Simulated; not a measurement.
# Lattice dynamics of AgBr (model cell, started as layered BN type), part 3 of 3

How does AgBr (model cell, started as layered BN type) vibrate, and is this structure a minimum?

DFT PBE, scalar-relativistic, plane waves, PAW; PAW set soft_1.

So far. Step 6 (Tight relaxation, k-mesh 9×9×6): The forces vanish by symmetry and the pressure is 0.001 GPa, within the tolerances set. The cell now holds 29.83 Å³/atom. Step 7 (Zone-centre response): Before it was imposed, the acoustic sum rule was missed by 1.0e-4 eV/Å² and the charge sum rule by 0.0079 e. Small misses are needed for a sound result but don't prove that mesh and cutoff are converged. The relaxed cell has a = 4.713, c = 6.201 Å (conventional setting).

The structure was built from a prototype and need not be the compound's stable phase.

## 8. The dispersion

Stability and thermal properties need the whole zone. Linear response on a 3×3×2 q mesh gives force constants as far as a supercell of that size would, and the tensors from the zone-centre run are typed in so that the long-range dipole term is interpolated apart.

input.yaml reads:

```yaml
crystal:
  lattice:
    - [4.7134688954, 0.0, 0.0]
    - [-2.3567344477, 4.0819838033, 0.0]
    - [0.0, 0.0, 6.2006314807]
  atoms:
    - { symbol: Ag, position: [0.3333333333, 0.6666666667, 0.25] }
    - { symbol: Ag, position: [0.6666666667, 0.3333333333, 0.75] }
    - { symbol: Br, position: [0.6666666667, 0.3333333333, 0.25] }
    - { symbol: Br, position: [0.3333333333, 0.6666666667, 0.75] }
kpoints:
  mp_grid: { grid: [9, 9, 6] }
hamiltonian:
  xc: pbe
  pseudopotentials: { kind: paw, paw: { folder: soft_1 } }
scf:
  occupations: { method: fixed }
output:
  eigenvalues: true
phonons:
  method: dfpt
  qmesh: [3, 3, 2]
  temperatures: { t_max: 1000, t_step: 50 }
  qpath:
    path:
      - [[0.0, 0.0, 0.0], [0.5, 0.0, 0.0], [0.33333333, 0.33333333, 0.0], [0.0, 0.0, 0.0], [0.0, 0.0, 0.5], [0.5, 0.0, 0.5], [0.33333333, 0.33333333, 0.5], [0.0, 0.0, 0.5]]
      - [[0.5, 0.0, 0.5], [0.5, 0.0, 0.0]]
      - [[0.33333333, 0.33333333, 0.5], [0.33333333, 0.33333333, 0.0]]
    npoints: 10
  non_analytic_term:
    high_frequency_dielectric_tensor: [[4.7717, 0.0, 0.0], [0.0, 4.7717, 0.0], [0.0, 0.0, 4.6096]]
    born_effective_charges:
      - { species: Ag, tensor: [[1.385, 0.0, 0.0], [0.0, 1.385, 0.0], [0.0, 0.0, 1.3649]] }
      - { species: Ag, tensor: [[1.385, 0.0, 0.0], [0.0, 1.385, 0.0], [0.0, 0.0, 1.3649]] }
      - { species: Br, tensor: [[-1.385, 0.0, 0.0], [0.0, -1.385, 0.0], [0.0, 0.0, -1.3649]] }
      - { species: Br, tensor: [[-1.385, 0.0, 0.0], [0.0, -1.385, 0.0], [0.0, 0.0, -1.3649]] }
    source: "zone-centre run at this cell"
```

Started as:

```
dft run input.yaml --threads 4 --pin off --max-ram 10240MiB --backend cpu --events-out ev --progress --plain --runs-dir out
```

Numbers of over 12 decimals in the logs are rounded to 6 here.

The log of the run:

```text
Warning: phonons: the dynamical matrix that this run interpolates holds no multipole term above the dipole-dipole one, and a site of this crystal is no centre of inversion, so its interpolated transverse optical and acoustic branches and sound speeds can stay off near Gamma, and the density of states and the thermodynamics with them. What a run solves at a wave vector of phonons.qpoints, Gamma apart, where the deck admits one, is free of this, and under fd what a larger phonons.supercell samples
[...]
Crystal: 4 atoms, lattice volume = 119.302 Å³
Basis set: ecut = 420 eV, 2283 PW (Γ), exchange–correlation on 64×64×96 points (8 copies of the dense FFT grid, shifted against one another)
Bands: 32, of which v1, the nominal top of the filled ones, is band 26 counted from 1 (25 counted from 0)
Symmetry: 24 space group operations
k-points: 48 of 486
[...]
SCF iter   1: F=—  HF=-20749.734525 eV  |F-HF|=—  |Δ(HF+E_count)|=         —  Δρ=3.96e-2  dr2=2.46e0  ethr=3.10e-3  ⟨swp⟩=4.2  Hψ=4877  notcnv=0  defer=185
[...]
SCF iter  11: F=-20748.951229 eV  HF=-20748.951229 eV  |F-HF|=1.82e-11  |Δ(HF+E_count)|=  1.49e-10  Δρ=3.51e-8  dr2=1.53e-12  ethr=1.00e-12  ⟨swp⟩=12.3  Hψ=9912  notcnv=0
SCF 1 converged in 11 iterations: F = -20748.951229 eV  dr2 = 1.53e-12
[...]
DFPT response loops at q = (0, 0, 0) (fractional): preconditioner auto → none (the input reference at scf.mixing.eps_inf says where Resta's filter doesn't serve); β = 0.50; Broyden in place of MSR1
[...]
SCF converged after 11 iterations
Free energy (F): -20748.951229 eV
[...]
Internal energy: -20748.951229 eV  (E = F + TS)
E sigma→0 (E₀):  -20748.951229 eV
Fermi energy:    4.987928 eV
[...]
--- Band table (eV; the first three rows and the last of 48) ---
  k-point 0: bands = [... 22 lower, 4.6308, 4.6308, 4.9879, 4.9879, 6.1596, 7.3688, 11.7400, 11.7400, ... 2 higher]
  k-point 1: bands = [... 22 lower, 4.6620, 4.6620, 4.9729, 4.9729, 6.5386, 7.5276, 11.6876, 11.6876, ... 2 higher]
  k-point 2: bands = [... 22 lower, 4.7431, 4.7431, 4.9244, 4.9244, 7.3780, 7.9126, 11.6397, 11.6397, ... 2 higher]
  k-point 47: bands = [... 22 lower, 3.1781, 3.1781, 4.8853, 4.8853, 10.3494, 10.3494, 10.5019, 10.5019, ... 2 higher]
--- Phonons (Γ-DFPT): 4 representative perturbations + reference (Σ response iterations 12) ---
  ASR residual: 7.975e-5 → 0.000e0 eV/Å²; symmetrization residual: 2.085e-6 eV/Å²
  ASR residual per site (eV/Å²): 7.97e-5 7.97e-5 4.44e-5 4.44e-5
[...]
--- Phonons (arbitrary-q DFPT): 6 irreducible q on the 3×3×2 mesh ---
  q = [0.0000, 0.0000, 0.0000] (star 1, of the zone-centre solve; hermiticity 1.65e-6, symmetrization 2.00e-12): -26.85 -0.00 0.00 0.00 28.20 29.86 29.86 91.87 112.62 112.62 121.94 121.94
  q = [0.0000, 0.0000, -0.5000] (star 1, 4 solved perturbations in 296 linear systems a pass and spin channel, the states on 100 of 486 k-point pairs; hermiticity 9.26e-6, symmetrization 5.29e-10): 21.79 21.79 21.79 21.79 45.09 45.09 77.69 77.69 117.24 117.24 117.24 117.24
  q = [0.0000, 0.3333, 0.0000] (star 6, 6 solved perturbations on 180 of 486 k-point pairs; hermiticity 4.82e-6, symmetrization 1.81e-7): 7.65 15.66 25.97 34.19 35.02 69.06 74.65 80.05 119.76 127.52 131.27 134.23
[...]
sum rule: each row above includes the acoustic sum rule's correction from the zone centre's row sums; it moved no ω² by more than (0.45 cm⁻¹)²
  mesh force constants: q→R imaginary residual 0.00e0; ASR residual 7.975e-5 → 0.000e0 eV/Å²; symmetrization residual 6.217e-15 eV/Å²
  interpolated dispersion: 94 rows × 12 modes
  density of states and harmonic sums: on the 15×15×10 q-mesh, interpolated from the force constants of a 3×3×2 supercell (with the dipole–dipole term of supplied tensors)
  largest difference from the sums on the solved wave vectors: F 3.82e-2 eV, S 5.44e-5 and C_V 1.62e-5 eV/K
  zero-point energy: 0.054071 eV/cell   skipped modes (ω ≤ 0): 13, of them read as no rigid motion or as one in doubt: 10 (3.244e-2 modes/cell left out, lowest -26.85 cm⁻¹)   left out of the sums: 2.81e-3 of the cell's modes: C_V's classical limit lies that fraction below 3 k_B per atom; for a crystal, a wire or a layer, F and S can be off by more, and a phonons.interpolated_qmesh denser along its periods is the remedy for the sampling
```

Elapsed: 4.4 min, on 4 threads of Arm Neoverse V2, shared host; peak memory 1.6 GiB; 17 min of CPU time.

Numbers from this step:

- sum-rule residual before enforcement: 7.97e-5 eV/Å²
- lowest frequency on the path: -26.85 cm⁻¹
- highest frequency on the path or at a solved wavevector: 142.4 cm⁻¹
- lowest mode on the q mesh (acoustic modes at Γ apart): -26.85 cm⁻¹

Frequencies (cm⁻¹) solved at each irreducible wavevector; negative means imaginary. Frequencies by wavevector, by row:

| q in reciprocal lattice units | star | mode 1 | mode 2 | mode 3 | mode 4 | mode 10 | mode 11 | mode 12 |
| --- | --- | --- | --- | --- | --- | --- | --- | --- |
| 0 0 0 | 1 | -26.9 | 0 | 0 | 0 | 112.6 | 121.9 | 121.9 |
| 0 0 -0.5 | 1 | 21.8 | 21.8 | 21.8 | 21.8 | 117.2 | 117.2 | 117.2 |
| 0 0.3333 0 | 6 | 7.7 | 15.7 | 26 | 34.2 | 127.5 | 131.3 | 134.2 |
| 0 0.3333 -0.5 | 6 | 27.3 | 27.3 | 35 | 35 | 125.7 | 130.4 | 130.4 |
| 0.3333 0.3333 0 | 2 | 20.6 | 20.6 | 25.8 | 40.6 | 120.1 | 129.2 | 142.4 |
| 0.3333 0.3333 -0.5 | 2 | 32.8 | 32.8 | 34.7 | 34.7 | 123.1 | 136.1 | 136.1 |

Interpolated from a 3×3×2 q mesh, with the LO-TO term (at Γ the limit along the path; where Γ stands inside the path, tables give the limit on arrival). Phonon branches along the path, in cm⁻¹:

| point | branch 1 | branch 2 | branch 3 | branch 4 | branch 9 | branch 10 | branch 11 | branch 12 |
| --- | --- | --- | --- | --- | --- | --- | --- | --- |
| Γ | -27 | 0 | 0 | 0 | 113 | 122 | 122 | 141 |
| halfway | -11 | 13 | 24 | 27 | 118 | 126 | 128 | 137 |
| M | 16 | 18 | 24 | 39 | 121 | 129 | 129 | 134 |
| halfway | 17 | 22 | 23 | 40 | 122 | 123 | 128 | 139 |
| K | 21 | 21 | 26 | 41 | 120 | 120 | 129 | 142 |
| halfway | -5 | 17 | 26 | 30 | 121 | 126 | 129 | 136 |
| Γ | -27 | 0 | 0 | 0 | 113 | 122 | 122 | 141 |
| halfway | 12 | 12 | 28 | 28 | 114 | 114 | 121 | 121 |
| A | 22 | 22 | 22 | 22 | 117 | 117 | 117 | 117 |
| halfway | 26 | 26 | 34 | 34 | 123 | 123 | 129 | 129 |
| L | 29 | 29 | 36 | 36 | 128 | 128 | 130 | 130 |
| halfway | 30 | 30 | 36 | 36 | 125 | 125 | 134 | 134 |
| H | 33 | 33 | 35 | 35 | 123 | 123 | 136 | 136 |
| halfway | 28 | 28 | 35 | 35 | 125 | 125 | 130 | 130 |
| A | 22 | 22 | 22 | 22 | 117 | 117 | 117 | 117 |
| jump to L | 29 | 29 | 36 | 36 | 128 | 128 | 130 | 130 |
| halfway | 21 | 27 | 32 | 36 | 123 | 129 | 130 | 132 |
| M | 16 | 18 | 24 | 39 | 121 | 129 | 129 | 134 |
| jump to H | 33 | 33 | 35 | 35 | 123 | 123 | 136 | 136 |
| halfway | 29 | 29 | 29 | 39 | 122 | 122 | 131 | 141 |
| K | 21 | 21 | 26 | 41 | 120 | 120 | 129 | 142 |

The phonon density of states has structure finer than the step of the table below, so its rows give means over 10 cm⁻¹, whole bins alone (the curve runs from -27 to 143 cm⁻¹). Peaks (cm⁻¹: height): 35.0: 0.265, 87.0: 0.125, 127.0: 0.298.

Tetrahedra on a 15×15×10 mesh, mean over bins of 2 cm-1. Interpolated from a 3×3×2 q mesh. The phonon density of states by wavenumber; means over each step:

| wavenumber (cm⁻¹) | phonon density of states (1/cm⁻¹/cell) |
| --- | --- |
| -20 | 6.3e-4 |
| -10 | 0.00197 |
| 0 | 0.00377 |
| 10 | 0.0236 |
| 20 | 0.114 |
| 30 | 0.210 |
| 40 | 0.143 |
| 50 | 0.0575 |
| 60 | 0.0435 |
| 70 | 0.0543 |
| 80 | 0.0843 |
| 90 | 0.0639 |
| 100 | 0 |
| 110 | 0.00336 |
| 120 | 0.133 |
| 130 | 0.220 |

Phonopy on the run's constants, 13x13x9 mesh, Gaussian sigma 2.0 cm-1. Interpolated from a 3×3×2 q mesh. Partial phonon density of states against wavenumber; read off at these points; values in 1/cm⁻¹/cell:

| wavenumber (cm⁻¹) | Ag | Br |
| --- | --- | --- |
| -35.0 | 0 | 0 |
| -30.0 | 4.7e-5 | 5.3e-5 |
| -25.0 | 6.1e-4 | 5.9e-4 |
| -20.0 | 9.6e-4 | 5.0e-4 |
| -15.0 | 0.00164 | 3.0e-4 |
| -10.0 | 0.00154 | 6.0e-5 |
| -5.0 | 8.6e-4 | 3.0e-5 |
| 0.0 | 5.9e-4 | 2.3e-4 |
| 5.0 | 0.00530 | 0.00171 |
| 10.0 | 0.0218 | 0.00563 |
| 15.0 | 0.0415 | 0.0128 |
| 20.0 | 0.0806 | 0.0322 |
| 25.0 | 0.137 | 0.0439 |
| 30.0 | 0.151 | 0.0541 |
| 35.0 | 0.167 | 0.0585 |
| 40.0 | 0.0652 | 0.0720 |
| 45.0 | 0.0213 | 0.0526 |
| 50.0 | 0.0160 | 0.0379 |
| 55.0 | 0.0144 | 0.0318 |
| 60.0 | 0.0144 | 0.0284 |
| 65.0 | 0.0173 | 0.0307 |
| 70.0 | 0.0213 | 0.0328 |
| 75.0 | 0.0284 | 0.0291 |
| 80.0 | 0.0499 | 0.0340 |
| 85.0 | 0.0859 | 0.0267 |
| 85.9 | 0.0896 | 0.0245 |
| 90.0 | 0.0582 | 0.0107 |
| 95.0 | 0.0031 | 4.4e-4 |
| 100.0 | 3.3e-6 | 0 |
| 105.0 | 0 | 0 |
| 110.0 | 5.6e-4 | 7.9e-4 |
| 115.0 | 0.00963 | 0.0150 |
| 120.0 | 0.0352 | 0.0874 |
| 125.0 | 0.0610 | 0.205 |
| 127.2 | 0.0629 | 0.216 |
| 130.0 | 0.0522 | 0.179 |
| 135.0 | 0.0282 | 0.0860 |
| 140.0 | 0.00924 | 0.0288 |
| 145.0 | 4.5e-4 | 0.00153 |
| 150.0 | 0 | 0 |

Symmetry leaves 6 wavevectors to solve. The lowest mode among them, the acoustic zeros apart, lies at Γ and is imaginary, 26.9i cm⁻¹, so the energy falls along it.

## 9. Isotope substitution, element Ag, natural mass 107.868 amu

An isotope changes the mass and not the force constants, so no new electronic calculation is needed; the shifts show which modes move this element.

The same force constants with the mass of Ag changed from 107.868 to 108.905 u (phonopy, no LO-TO term). Both lists are sorted by frequency; levels can cross, so a row need not hold one and the same mode. Modes under 3 cm⁻¹ are left out. Isotope shifts, by row, the first 40 of 45 rows:

| q | rank | natural mass (cm⁻¹) | changed mass (cm⁻¹) |
| --- | --- | --- | --- |
| 0 0 0 | 1 | -26.85 | -26.79 |
| 0 0 0 | 5 | 28.2 | 28.07 |
| 0 0 0 | 6 | 29.86 | 29.77 |
| 0 0 0 | 7 | 29.86 | 29.77 |
| 0 0 0 | 8 | 91.87 | 91.85 |
| 0 0 0 | 9 | 112.6 | 112.4 |
| 0 0 0 | 10 | 112.6 | 112.4 |
| 0 0 0 | 11 | 121.9 | 121.7 |
| 0 0 0 | 12 | 121.9 | 121.7 |
| 0 0 -0.5 | 1 | 21.79 | 21.73 |
| 0 0 -0.5 | 2 | 21.79 | 21.73 |
| 0 0 -0.5 | 3 | 21.79 | 21.73 |
| 0 0 -0.5 | 4 | 21.79 | 21.73 |
| 0 0 -0.5 | 5 | 45.09 | 44.89 |
| 0 0 -0.5 | 6 | 45.09 | 44.89 |
| 0 0 -0.5 | 7 | 77.69 | 77.67 |
| 0 0 -0.5 | 8 | 77.69 | 77.67 |
| 0 0 -0.5 | 9 | 117.2 | 117 |
| 0 0 -0.5 | 10 | 117.2 | 117 |
| 0 0 -0.5 | 11 | 117.2 | 117 |
| 0 0 -0.5 | 12 | 117.2 | 117 |
| 0 0.3333 0 | 1 | 7.65 | 7.61 |
| 0 0.3333 0 | 2 | 15.66 | 15.61 |
| 0 0.3333 0 | 3 | 25.97 | 25.85 |
| 0 0.3333 0 | 4 | 34.19 | 34.07 |
| 0 0.3333 0 | 5 | 35.02 | 35.02 |
| 0 0.3333 0 | 6 | 69.06 | 68.82 |
| 0 0.3333 0 | 7 | 74.65 | 74.35 |
| 0 0.3333 0 | 8 | 80.05 | 80.04 |
| 0 0.3333 0 | 9 | 119.8 | 119.6 |
| 0 0.3333 0 | 10 | 127.5 | 127.4 |
| 0 0.3333 0 | 11 | 131.3 | 131.1 |
| 0 0.3333 0 | 12 | 134.2 | 134.1 |
| 0 0.3333 -0.5 | 1 | 27.32 | 27.23 |
| 0 0.3333 -0.5 | 2 | 27.32 | 27.23 |
| 0 0.3333 -0.5 | 3 | 35.02 | 34.87 |
| 0 0.3333 -0.5 | 4 | 35.02 | 34.87 |
| 0 0.3333 -0.5 | 5 | 47.36 | 47.33 |
| 0 0.3333 -0.5 | 6 | 47.36 | 47.33 |
| 0 0.3333 -0.5 | 7 | 77.57 | 77.28 |

A mode of this element alone would shift by -0.48 %. The highest zone-centre frequency without the field goes from 121.9 to 121.7 cm⁻¹ (-0.2 %).

## 10. Isotope substitution, element Br, natural mass 79.904 amu

The same for Br, from 79.90 to 80.92 u.

A mode of this element alone would shift by -0.63 %. The highest zone-centre frequency without the field goes from 121.9 to 121.4 cm⁻¹ (-0.4 %).

## 11. Outcome

```
space group after relaxation (within 0.01 Å)            : P6_3/mmc
volume per atom                                         : 29.8 Å³
gap on the k-mesh                                       : 1.17 eV
highest optical mode at the zone centre (no LO-TO term) : 122 cm⁻¹
top of the zone-centre spectrum with the field          : 141 cm⁻¹
lowest optical zone-centre mode                         : -26.9 cm⁻¹
mean high-frequency dielectric constant                 : 4.72
largest Born charge (third of the trace)                : 1.38 e
lowest mode on the q mesh (acoustic modes at Γ apart)   : -26.9 cm⁻¹
highest frequency on the path or at a solved wavevector : 142 cm⁻¹
imaginary modes on the 3×3×2 q mesh                     : yes
```

**Reading.** Modes are clearly imaginary (beyond 10i cm⁻¹) at 1 of the 6 irreducible wavevectors, most at Γ (26.9i cm⁻¹), so this structure is not a minimum of the energy. Without the field, the optical modes at Γ span -27 to 122 cm⁻¹ (negative means imaginary). The highest mode in this list at Γ, 121.9 cm⁻¹, has its largest share on Br (65 % of the kinetic energy). With the macroscopic field of the longitudinal modes the top of the zone-centre spectrum lies at 141 cm⁻¹, against 122 cm⁻¹ without it. Among the real modes, the strongest infrared line is at 113 cm⁻¹. Averaged over orientations, the strongest Raman line at 532 nm and 300 K is at 122 cm⁻¹. The tensors are the static, non-resonant ones, while 532 nm light (2.33 eV) lies above the computed gap. The program warns that the interpolation holds no quadrupole term, so branches close to Γ can be off in this crystal. The starting cell was built on a prototype and not taken from a measurement, so the phase need not exist. These are harmonic frequencies at zero temperature: anharmonic shifts, linewidths and thermal expansion are left out.

[Logs are printed without paths, hosts, clocks, repeated set-up lines and the standing remarks that a program may print on its own settings, such as how far it seeks lower states.]

[Hosts, paths, dates, database ids (printed as entryN), source tags and the programs' standing remarks are cut or masked in the printed files.]
